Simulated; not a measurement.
**Simulated STM of Be(0001)-(√3×√3)R30°-As, fcc site**

Aim: Tersoff-Hamann images and vacuum spectra of Be(0001)-(√3×√3)R30°-As, fcc site.

Program: an electronic-structure code. Level of theory: plane-wave DFT, r2SCAN, built-in PAW, in the first sound run; inputs show where later runs differ. Results are calculated unless marked as measured.

This is a report of a sequence of runs, with most program output left out.

## (1) Starting point

The cell holds 13 atoms: 12 Be and 1 As. Its edges and angles: a = 3.966 Å, b = 3.966 Å, c = 24.132 Å, α = 90.0°, β = 90.0°, γ = 60.0°. Vacuum lies along c.

## (2) Relaxing the slab

The structure is relaxed first, because levels and dipoles at a surface follow the positions of the outer atoms.

File input.yaml:

```yaml
crystal:
  lattice:
    - [3.9663963493, 0.0, 0.0]
    - [1.9831981747, 3.435, 0.0]
    - [0.0, 0.0, 24.1317495328]
  atoms:
    - { symbol: Be, position: [0.0, 0.33333333, 0.3522330608] }
    - { symbol: Be, position: [0.33333333, 0.66666667, 0.3522330608] }
    - { symbol: Be, position: [0.66666667, 0.0, 0.3522330608] }
    - { symbol: Be, position: [0.0, 0.0, 0.4265838656] }
    - { symbol: Be, position: [0.33333333, 0.33333333, 0.4265838656] }
    - { symbol: Be, position: [0.66666667, 0.66666667, 0.4265838656] }
    - { symbol: Be, position: [0.0, 0.33333333, 0.5009346705] }
    - { symbol: Be, position: [0.33333333, 0.66666667, 0.5009346705] }
    - { symbol: Be, position: [0.66666667, 0.0, 0.5009346705] }
    - { symbol: Be, position: [0.0, 0.0, 0.5752854753] }
    - { symbol: Be, position: [0.33333333, 0.33333333, 0.5752854753] }
    - { symbol: Be, position: [0.66666667, 0.66666667, 0.5752854753] }
    - { symbol: As, position: [0.3333333333, 1.0, 0.6477669392] }
kpoints:
  mp_grid: { grid: [8, 8, 1] }
hamiltonian:
  xc: r2scan
scf:
  occupations: { method: fermi_dirac, width: 0.1 }
  convergence: { dr2_threshold: 1.0e-08 }
efield:
  axis: 3
  dipole_correction: true
  ramp_position: 0.97
  ramp_width: 0.06
relax:
  f_tol: 0.015
  max_steps: 90
  constraints: [{ sites: [0, 1, 2, 3, 4, 5] }]
output:
  write_potential: true
  write_density: true
  volumetric_format: npy
```

The run is started by

```console
$ dft run input.yaml --threads 4 --pin off --max-ram 6144MiB --backend cpu --events-out ev --progress --plain --runs-dir out
```

Elapsed: 32 s, on 4 threads of Arm Neoverse V1, shared host; peak memory 1.2 GiB; 2.1 min of CPU time.

Step by step:

```tsv
step	energy less that of the first step (eV)	largest force component (eV/Å)
1	0.0000	0.4241
2	-0.0173	0.0961
3	-0.0194	0.0174
4	-0.0195	0.0032
```

The run keeps the 6 symmetry operations that it works with, so distortions that break them were not tested.

The atoms that moved most (Å):

```tsv
atom	dx	dy	dz	length
As13	0.000	0.000	0.066	0.066
Be11	0.010	0.017	0.050	0.054
Be12	0.010	-0.017	0.050	0.054
Be10	-0.020	0.000	0.050	0.054
Be7	-0.002	0.003	0.018	0.019
Be8	-0.002	-0.003	0.018	0.019
Be9	0.003	0.000	0.018	0.019
```

This step gave:

```
energy at zero smearing        : -5981.5821 eV
work function, upper face      : 5.205 eV
work function, lower face      : 5.317 eV
dipole along the normal        : 0.008420 e·Å
step between the vacuum levels : -0.1118 eV
```

The relaxation took 4 steps and lowered the energy by 0.020 eV; the largest force on the free atoms ends at 0.0032 eV/Å.

The work function of the upper face is 5.21 eV.

## (3) Images and spectra

This step: plane-wave DFT, r2SCAN, built-in PAW; Tersoff-Hamann images.

In the Tersoff-Hamann model the current follows the density of the states between the Fermi level and the bias, at the tip's place. That density is a faint tail, so the mesh is dense, empty bands are added and converged tightly, and narrow windows give the spectrum.

File input.yaml:

```yaml
crystal:
  lattice:
    - [3.9663963493, 0.0, 0.0]
    - [1.9831981747, 3.435, 0.0]
    - [0.0, 0.0, 24.1317495328]
  atoms:
    - { symbol: Be, position: [0.0, 0.3333333333, 0.3522330608] }
    - { symbol: Be, position: [0.3333333333, 0.6666666667, 0.3522330608] }
    - { symbol: Be, position: [0.6666666667, 0.0, 0.3522330608] }
    - { symbol: Be, position: [1.7e-09, 0.0, 0.4265838656] }
    - { symbol: Be, position: [0.3333333333, 0.3333333317, 0.4265838656] }
    - { symbol: Be, position: [0.666666665, 0.6666666683, 0.4265838656] }
    - { symbol: Be, position: [-0.0007611815, 0.3340945148, 0.5016920277] }
    - { symbol: Be, position: [0.3333333333, 0.6659054852, 0.5016920277] }
    - { symbol: Be, position: [0.6674278481, 0.0, 0.5016920277] }
    - { symbol: Be, position: [-0.0050254846, 0.0, 0.5773701995] }
    - { symbol: Be, position: [0.3333333333, 0.338358818, 0.5773701995] }
    - { symbol: Be, position: [0.6716921513, 0.661641182, 0.5773701995] }
    - { symbol: As, position: [0.3333333333, 1.0, 0.6505063731] }
kpoints:
  mp_grid: { grid: [18, 18, 1] }
hamiltonian:
  xc: r2scan
scf:
  occupations: { method: fermi_dirac, width: 0.05 }
  convergence: { dr2_threshold: 1.0e-09 }
  n_extra_bands: 26
efield:
  axis: 3
  dipole_correction: true
  ramp_position: 0.97
  ramp_width: 0.06
output:
  band_densities:
    - { e_range: [-0.3, 0] }
    - { e_range: [-1.0, 0] }
    - { e_range: [-2.0, 0] }
    - { e_range: [0, 0.3] }
    - { e_range: [0, 1.0] }
    - { e_range: [0, 2.0] }
    - { e_range: [-2.0, -1.8] }
    - { e_range: [-1.8, -1.6] }
    - { e_range: [-1.6, -1.4] }
    - { e_range: [-1.4, -1.2] }
    - { e_range: [-1.2, -1.0] }
    - { e_range: [-1.0, -0.8] }
    - { e_range: [-0.8, -0.6] }
    - { e_range: [-0.6, -0.4] }
    - { e_range: [-0.4, -0.2] }
    - { e_range: [-0.2, 0.0] }
    - { e_range: [0.0, 0.2] }
    - { e_range: [0.2, 0.4] }
    - { e_range: [0.4, 0.6] }
    - { e_range: [0.6, 0.8] }
    - { e_range: [0.8, 1.0] }
    - { e_range: [1.0, 1.2] }
    - { e_range: [1.2, 1.4] }
    - { e_range: [1.4, 1.6] }
    - { e_range: [1.6, 1.8] }
    - { e_range: [1.8, 2.0] }
  band_residual_tolerance: 0.0001
  dos: { projected: true, e_range: [-5, 4] }
  write_potential: true
  write_density: true
  volumetric_format: npy
```

Wall time 59 s (4 threads); peak memory 1.7 GiB.

Numbers from this step:

```
energy at zero smearing        : -5981.5608 eV
work function, upper face      : 5.214 eV
work function, lower face      : 5.357 eV
dipole along the normal        : 0.01081 e·Å
decay constant at -0.3 V       : 1.399 Å⁻¹
decay constant at -1 V         : 1.400 Å⁻¹
decay constant at -2 V         : 1.462 Å⁻¹
decay constant at +0.3 V       : 1.350 Å⁻¹
decay constant at +1 V         : 1.282 Å⁻¹
decay constant at +2 V         : 1.152 Å⁻¹
step between the vacuum levels : -0.1436 eV
```

Tip height over the top atom over a1 and a2. Constant current at the density 2.137e-06 e/Å^3, sample bias +0.3 V.

Ten even steps from '_' (3.467 Å) to '@' (3.522 Å), each cell a mean:
```
%%@@@@@@@@##**==::..____..::--++**##%%%%%%##**++++++++++**##
##%%@@@@@@%%##**==--::....::--++**##%%%%%%##**++++======++**
**##%%%%@@@@%%##**++==------==++####%%%%%%%%##**++==----==++
==++**##%%%%%%%%####**++++++**####%%@@@@@@%%##**++==--::::--
::--==++####%%%%%%%%##########%%%%@@@@@@@@%%##**++==::::..::
....::==++**####%%%%%%%%%%%%%%%%@@@@@@@@@@@@%%##++==::......
____..::--==++**######%%%%%%%%@@@@@@@@@@@@@@%%##++==--::..__
____....::--==++****######%%%%%%%%@@@@@@@@%%%%##**++--::..__
........::----==++++********########%%%%%%%%####**++==--::..
::::::::------====++++++++++++++++**************++++====--::
--------======++++++++++================++++++++++++++====--
++++++++++************++++==----::::::::------====++++++++++
******################**++==----::........::::--====++++++**
######%%%%%%%%%%%%%%%%%%##**++--::....____....::--==++++****
##%%%%%%%%%%@@@@@@@@@@@@%%##**++--::..______..::::==++****##
%%%%%%%%%%%%%%@@@@@@@@@@@@%%##**++--::..____....::==++**####
%%%%%%%%########%%%%@@@@@@@@%%##**++==::::....::--==++**##%%
%%%%%%####**********##%%%%@@@@%%%%**++==--::::::--==++**##%%
@@@@%%##**++========++**##%%%%%%%%##**++==------==++**##%%%%
@@@@%%%%**++--::::::::--++**##%%%%%%####**++======++**##%%@@
@@@@@@%%##++--::..____..--==**##%%%%%%####**++==++++**##%%@@
@@@@@@@@%%**==::..______..--==**##%%%%%%##****++++++++**##%%
```
Columns: a1 from 0 to 0.967; rows upwards: a2 from 0 to 0.967.

Tip height over the top atom over a1 and a2. Constant current at the density 3.929e-05 e/Å^3, sample bias +2 V.

Ten even steps from '0' (3.466 Å) to '9' (3.553 Å), each cell a mean:
```
345667889999999877654322111112
234567788999999887654322111112
223456678889998887655432111011
112344567788888877655432110000
011233455667777776655432210000
000112344556666666554432210000
000011223344555555544332110000
000001112233444444443322110000
000000111122233333333222111000
000000011111122222222211111100
111111111111111111111111111111
122222221111111000000001111111
223333322221110000000000111122
333444443332211100000000011222
444555555443322110000000011223
455566666555433211000000011233
456667777766554322100000012234
556778888877665433211000012234
556778889888776543321100111234
556788999999887655432111111234
456778999999988765443211111223
455678899999998876543221111123
```
Columns: a1 from 0 to 0.967; rows upwards: a2 from 0 to 0.967.

Tip height over the top atom over a1 and a2. Constant current at the density 4.046e-06 e/Å^3, sample bias -0.3 V.

Values in Å, 12 rows by 16 columns, each cell a mean:
```
3.50 3.53 3.55 3.56 3.57 3.57 3.57 3.57 3.56 3.54 3.52 3.50 3.48 3.46 3.46 3.48
3.48 3.50 3.52 3.54 3.55 3.56 3.57 3.57 3.56 3.55 3.53 3.51 3.48 3.46 3.45 3.46
3.45 3.47 3.49 3.51 3.53 3.54 3.55 3.55 3.55 3.54 3.53 3.51 3.49 3.46 3.44 3.44
3.43 3.44 3.46 3.48 3.50 3.51 3.52 3.53 3.53 3.53 3.52 3.51 3.49 3.46 3.44 3.43
3.43 3.43 3.44 3.46 3.47 3.48 3.49 3.50 3.50 3.50 3.50 3.49 3.48 3.47 3.45 3.44
3.45 3.45 3.45 3.46 3.46 3.47 3.47 3.47 3.47 3.47 3.47 3.47 3.47 3.46 3.46 3.45
3.48 3.48 3.48 3.48 3.48 3.48 3.47 3.46 3.45 3.44 3.44 3.45 3.45 3.46 3.47 3.47
3.50 3.51 3.51 3.51 3.51 3.50 3.49 3.47 3.45 3.43 3.43 3.43 3.44 3.46 3.47 3.49
3.52 3.53 3.54 3.54 3.54 3.53 3.52 3.50 3.48 3.45 3.44 3.43 3.44 3.46 3.48 3.50
3.53 3.54 3.55 3.56 3.56 3.56 3.55 3.53 3.51 3.48 3.46 3.44 3.44 3.46 3.48 3.50
3.53 3.55 3.56 3.57 3.57 3.57 3.56 3.55 3.53 3.51 3.49 3.47 3.46 3.46 3.48 3.50
3.52 3.54 3.56 3.57 3.57 3.57 3.57 3.56 3.55 3.53 3.51 3.48 3.47 3.46 3.48 3.50
```
Columns: a1 from 0 to 0.967; rows upwards: a2 from 0 to 0.967.

Tip height over the top atom over a1 and a2. Constant current at the density 9.444e-06 e/Å^3, sample bias -1 V.

Ten even steps from '0' (3.38 Å) to '9' (3.63 Å), each cell a mean:
```
456678899999999887665432222223
345667889999999887765433211122
234566788899999887765543211112
123445677888888887765543211111
112334566777888877765543211000
001123445666777776665543211000
000112234455566666555443211000
000011223344455555544433221000
000001112233334444443332221100
100111111222222333333222221111
111111112222222222222222222111
222222222222111111111111122222
333333333332211100000001112223
444455544443322100000000112233
455566665554432210000000112334
556667776665543321100000112344
566777777776655432110000112345
567788888887766543221101112345
567788999988877654332111122345
567788999999988765443221122344
567788999999998876544322122334
556788999999999877654332222234
```
Columns: a1 from 0 to 0.967; rows upwards: a2 from 0 to 0.967.

Density over a1 and a2. Constant height 3.5 Å over the top atom, sample bias +1 V.

Values in units of 1e-5 e/Å³, 12 rows by 16 columns, each cell a mean:
```
2.3 2.4 2.5 2.7 2.8 2.8 2.8 2.8 2.7 2.6 2.4 2.3 2.2 2.1 2.1 2.2
2.2 2.3 2.4 2.5 2.6 2.7 2.8 2.8 2.7 2.6 2.4 2.3 2.2 2.1 2.1 2.1
2.1 2.1 2.2 2.3 2.4 2.5 2.6 2.6 2.6 2.5 2.4 2.3 2.2 2.1 2.1 2.0
2.0 2.0 2.1 2.2 2.3 2.3 2.4 2.4 2.4 2.4 2.4 2.3 2.2 2.1 2.0 2.0
2.0 2.0 2.0 2.1 2.1 2.2 2.2 2.3 2.3 2.3 2.2 2.2 2.2 2.1 2.1 2.0
2.1 2.1 2.1 2.1 2.1 2.1 2.1 2.1 2.1 2.1 2.1 2.1 2.1 2.1 2.1 2.1
2.2 2.2 2.2 2.2 2.2 2.1 2.1 2.1 2.1 2.0 2.0 2.1 2.1 2.1 2.1 2.1
2.3 2.3 2.3 2.3 2.3 2.3 2.2 2.1 2.1 2.0 2.0 2.0 2.0 2.1 2.2 2.2
2.4 2.4 2.5 2.5 2.5 2.4 2.4 2.3 2.2 2.1 2.0 2.0 2.0 2.1 2.2 2.3
2.4 2.5 2.6 2.7 2.7 2.6 2.5 2.4 2.3 2.2 2.1 2.1 2.1 2.1 2.2 2.3
2.4 2.6 2.7 2.8 2.8 2.8 2.7 2.6 2.5 2.3 2.2 2.1 2.1 2.1 2.2 2.3
2.4 2.5 2.6 2.8 2.8 2.9 2.8 2.7 2.6 2.5 2.3 2.2 2.1 2.1 2.1 2.2
```
Columns: a1 from 0 to 0.967; rows upwards: a2 from 0 to 0.967.

Local density of states 4 A over the top atom against energy, zero at the Fermi level; values in e/(Å³ eV):

```tsv
energy (eV)	mean over the cell	over As (atom 13)	over Be (atom 10)
-1.90	6.4e-6	1.3e-5	6.2e-6
-1.70	3.3e-6	5.9e-6	3.3e-6
-1.50	3.1e-6	6.1e-6	3.1e-6
-1.30	2.5e-7	3.0e-7	2.6e-7
-1.10	4.8e-6	7.3e-6	4.7e-6
-0.90	3.2e-6	5.0e-6	3.1e-6
-0.70	1.6e-6	2.6e-6	1.6e-6
-0.50	8.4e-7	1.0e-6	8.6e-7
-0.30	2.8e-6	3.7e-6	2.8e-6
-0.10	3.2e-6	3.4e-6	3.3e-6
0.10	2.2e-6	1.9e-6	2.3e-6
0.30	2.9e-6	4.4e-6	2.9e-6
0.50	9.3e-6	1.1e-5	9.3e-6
0.70	1.2e-5	1.5e-5	1.2e-5
0.90	5.4e-6	4.6e-6	5.4e-6
1.10	5.8e-6	4.5e-6	5.9e-6
1.30	5.8e-6	5.1e-6	5.8e-6
1.50	6.2e-6	6.2e-6	6.2e-6
1.70	2.6e-6	2.7e-6	2.6e-6
1.90	9.3e-6	1.1e-5	9.3e-6
```

States from 0 to 1 eV. Table of planar mean of the window's density by height over the top atom:

```tsv
height over the top atom (Å)	planar mean of the window's density (e/Å³)
1.50	0.00346
1.75	0.00191
2.00	0.00103
2.25	5.5e-4
2.50	2.9e-4
2.75	1.6e-4
3.00	8.3e-5
3.25	4.4e-5
3.50	2.3e-5
3.75	1.2e-5
4.00	6.4e-6
4.25	3.3e-6
4.50	1.8e-6
4.75	9.3e-7
5.00	4.9e-7
5.25	2.6e-7
5.50	1.4e-7
5.75	7.4e-8
6.00	3.9e-8
6.25	2.1e-8
6.50	1.1e-8
6.75	6.0e-9
```

Projected DOS per atom over height of the atomic layer and energy from the Fermi level. Layers: Be3 Be3 Be3 Be3 As from below.

Values in states/eV, 22 rows by 5 columns, each cell a mean:
```
0.05 0.09 0.07 0.04 0.16
0.06 0.05 0.12 0.06 0.22
0.16 0.06 0.12 0.12 0.29
0.08 0.09 0.08 0.21 0.51
0.04 0.05 0.06 0.12 0.22
0.00 0.01 0.02 0.02 0.16
0.00 0.01 0.01 0.01 0.10
0.02 0.03 0.02 0.03 0.32
0.05 0.04 0.04 0.05 0.57
0.04 0.04 0.07 0.04 1.13
0.08 0.07 0.09 0.07 1.15
0.08 0.07 0.04 0.04 0.53
0.07 0.07 0.03 0.03 0.49
0.18 0.15 0.08 0.05 0.99
0.16 0.15 0.08 0.04 1.04
0.08 0.03 0.05 0.04 0.37
0.23 0.13 0.14 0.10 1.52
0.20 0.13 0.11 0.09 1.15
0.15 0.09 0.10 0.09 0.66
0.15 0.10 0.11 0.13 0.46
0.18 0.13 0.13 0.17 0.41
0.13 0.13 0.13 0.15 0.24
```
Columns: height of the atomic layer (Å) from 8.5 to 15.7; rows upwards: energy from the Fermi level (eV) from -4.97 to 3.92.

Band density in the ca plane at fractional y = 0.000, with atoms of Be and As within 0.2 Å of it.

Values in units of 1e-2 Å⁻³, 6 rows by 16 columns, each cell a mean:
```
0.7 1.6 0.9 1.0 0.8 0.9 0.6 1.1 1.3 0.7 0.1 0.0 0.0 0.0 0.0 0.0
0.7 1.3 1.0 1.3 0.8 0.6 1.1 0.7 0.7 0.7 0.1 0.0 0.0 0.0 0.0 0.0
0.4 0.8 0.9 1.0 0.7 0.7 1.2 0.6 2.7 2.8 0.3 0.0 0.0 0.0 0.0 0.0
0.2 0.5 0.4 0.3 0.3 0.5 0.8 0.4 1.4 1.0 0.3 0.0 0.0 0.0 0.0 0.0
0.2 0.6 0.5 0.4 0.4 0.6 0.8 0.7 2.9 2.1 0.3 0.0 0.0 0.0 0.0 0.0
0.5 1.2 0.8 0.6 0.9 0.9 0.7 1.3 4.2 2.7 0.3 0.0 0.0 0.0 0.0 0.0
```
Columns run along c (16.0 Å, from fractional 0.28 to 0.95 of the cell), rows up along a (4.0 Å). Atoms in or near the plane, at fractional coordinates: Be at (0.35, 0.67), Be at (0.43, 0.00), Be at (0.50, 0.67), Be at (0.58, 0.99), As at (0.65, 0.33).

Band density in the ca plane at fractional y = 0.000, with atoms of Be and As within 0.2 Å of it.

Values in units of 1e-2 Å⁻³, 6 rows by 16 columns, each cell a mean:
```
1.7 4.3 2.9 2.6 2.0 1.9 1.6 2.0 2.6 1.3 0.2 0.0 0.0 0.0 0.0 0.0
1.7 3.3 2.6 3.5 2.4 1.3 2.1 1.2 1.5 1.4 0.3 0.0 0.0 0.0 0.0 0.0
1.2 2.5 2.5 2.8 2.1 1.5 2.2 1.2 5.5 5.5 0.7 0.0 0.0 0.0 0.0 0.0
0.8 2.1 1.5 1.1 1.0 1.0 1.5 1.1 3.1 2.4 0.9 0.0 0.0 0.0 0.0 0.0
0.9 2.4 1.8 1.3 1.2 1.2 1.6 1.7 6.0 4.5 0.9 0.0 0.0 0.0 0.0 0.0
1.3 3.6 2.9 1.7 2.1 2.0 1.8 2.7 8.2 5.2 0.6 0.0 0.0 0.0 0.0 0.0
```
Columns run along c (16.0 Å, from fractional 0.28 to 0.95 of the cell), rows up along a (4.0 Å). Atoms in or near the plane, at fractional coordinates: Be at (0.35, 0.67), Be at (0.43, 0.00), Be at (0.50, 0.67), Be at (0.58, 0.99), As at (0.65, 0.33).

Band density in the ca plane at fractional y = 0.000, with atoms of Be and As within 0.2 Å of it.

Values in Å⁻³, 6 rows by 16 columns, each cell a mean:
```
0.03 0.10 0.08 0.06 0.05 0.05 0.05 0.04 0.04 0.02 0.00 0.00 0.00 0.00 0.00 0.00
0.03 0.07 0.06 0.08 0.07 0.04 0.05 0.03 0.03 0.03 0.01 0.00 0.00 0.00 0.00 0.00
0.03 0.08 0.06 0.08 0.06 0.04 0.05 0.04 0.11 0.11 0.02 0.00 0.00 0.00 0.00 0.00
0.03 0.09 0.04 0.04 0.03 0.03 0.03 0.04 0.08 0.08 0.04 0.00 0.00 0.00 0.00 0.00
0.03 0.09 0.05 0.05 0.03 0.04 0.04 0.05 0.11 0.11 0.04 0.00 0.00 0.00 0.00 0.00
0.03 0.10 0.08 0.05 0.05 0.06 0.05 0.06 0.13 0.09 0.02 0.00 0.00 0.00 0.00 0.00
```
Columns run along c (16.0 Å, from fractional 0.28 to 0.95 of the cell), rows up along a (4.0 Å). Atoms in or near the plane, at fractional coordinates: Be at (0.35, 0.67), Be at (0.43, 0.00), Be at (0.50, 0.67), Be at (0.58, 0.99), As at (0.65, 0.33).

By hand: a state at energy E under a flat barrier decays with κ = 0.512 √(barrier in eV) Å⁻¹. For the window at +0.3 V the mean barrier is 5.21 − (+0.15) = 5.06 eV, so κ = 1.15 Å⁻¹ for states at the zone centre; the fit gives 1.35 Å⁻¹. It is larger, as for states with momentum along the surface, which decay faster.

Over the biases and setpoints the corrugation runs from 0.056 to 0.38 Å.

[end of part 1 of 2]

[Logs are printed without paths, hosts, clocks, repeated set-up lines and the standing remarks that a program may print on its own settings, such as how far it seeks lower states.]

[Hosts, paths, dates, database ids (printed as entryN), source tags and the programs' standing remarks are cut or masked in the printed files.]
